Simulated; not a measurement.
## CdInCl3 (model cell, started as cubic perovskite with Cd in the octahedra), mode at Γ of 21.4i cm⁻¹, pattern of space group no. 46: energy from the parent against largest atomic shift, fitted and tested on a withheld row

System: CdInCl3 (model cell, started as cubic perovskite with Cd in the octahedra), mode at Γ of 21.4i cm⁻¹, pattern of space group no. 46, 2 In, 2 Cd and 6 Cl in the cell. Cell as run: a = 7.160, b = 7.160, c = 7.160 Å, angles 120.1, 91.6, 118.0°, 10 atoms. From the study “CdInCl3 in Imma, a phase reached by a soft mode: a soft mode frozen in”.

Method: DFT PBEsol, scalar-relativistic, plane waves, PAW; PAW set soft_1. Settings shared by all rows: cutoff 420 eV, 6×6×6 k-mesh. How so shallow a well moves with the k mesh was not tested. Each path keeps the symmetry of its pattern, so a lower phase may lie along a pattern not tried. The starting cell was built on a prototype and not taken from a measurement, so the phase need not exist.

Results; the value marked ? is withheld:

```
largest atomic shift (Å)  energy from the parent (meV/atom)
                       0                               0.00
                    0.04                              -0.02
                    0.08                              -0.06
                    0.14                              -0.16
                    0.22                              -0.22
                    0.32                                  ?
                    0.45                               3.75
                     0.6                              16.72
```

Q: Choose a law, fit it, and give the withheld energy from the parent (largest atomic shift = 0.32 Å).

**Law.** Measured from the parent, where it is zero, the energy is expanded in even powers of the amplitude, as for a mode whose two signs are alike. In symbols, E = c2 u² + c4 u⁴ + c6 u⁶, with energy from the parent in meV/atom.

**Fit.** Least squares on 6 rows gives c2 = -10.8464, c4 = 126.835 and c6 = 89.741.

| largest atomic shift (Å) | computed | fit | computed − fit |
| --- | --- | --- | --- |
| 0.04 | -0.02 | -0.017 | -0.003 |
| 0.08 | -0.06 | -0.064 | 0.004 |
| 0.14 | -0.16 | -0.163 | 0.003 |
| 0.22 | -0.22 | -0.218 | -0.002 |
| 0.45 | 3.75 | 3.750 | 0.000 |
| 0.6 | 16.72 | 16.720 | 0.000 |

The quadratic term is negative, so the parent is unstable along this mode; the fit's minimum lies at u = 0.202 Å, 0.225 meV/atom down.

**Prediction.** At largest atomic shift = 0.32 Å the law predicts 0.316 meV/atom. The computed value is 0.32 meV/atom, within one unit of its last digit of the prediction. The row lies between fitted rows, so this is an interpolation. The miss is of the size of the rounding of the printed values.

Measured cost of this study's runs, whether or not they are used above (PBEsol, CdInCl3, cutoff 420 eV), all on 4 threads of Arm Neoverse V2, shared host:

| run | atoms | k-mesh | q-mesh | runs | wall time |
| --- | --- | --- | --- | --- | --- |
| SCF | 5 | 4×4×4 | – | 1 | 0.96 s |
| cell relaxation | 5 | 4×4×4 | – | 1 | 5.7 s |
| cell relaxation | 5 | 6×6×6 | – | 2 | 3 to 4.2 s each |
| DFPT phonons | 5 | 6×6×6 | – | 1 | 60 s |
| DFPT phonons | 5 | 6×6×6 | 2×2×2 | 1 | 2.2 min |
| SCF | 10 | 6×4×4 | – | 8 | 5.4 to 7.7 s each |
| cell relaxation | 10 | 6×4×4 | – | 1 | 38 s |
| cell relaxation | 10 | 4×4×4 | – | 1 | 10 s |
| DFPT phonons | 10 | 4×4×4 | – | 1 | 3.6 min |
| SCF | 10 | 6×6×6 | – | 34 | 3.5 to 22 s each |
| cell relaxation | 10 | 6×6×6 | – | 6 | 16 to 92 s each |
| DFPT phonons | 10 | 6×6×6 | – | 3 | 9.6 to 16 min each |

[Logs are printed without paths, hosts, clocks, repeated set-up lines and the standing remarks that a program may print on its own settings, such as how far it seeks lower states.]

[Hosts, paths, dates, database ids (printed as entryN), source tags and the programs' standing remarks are cut or masked in the printed files.]
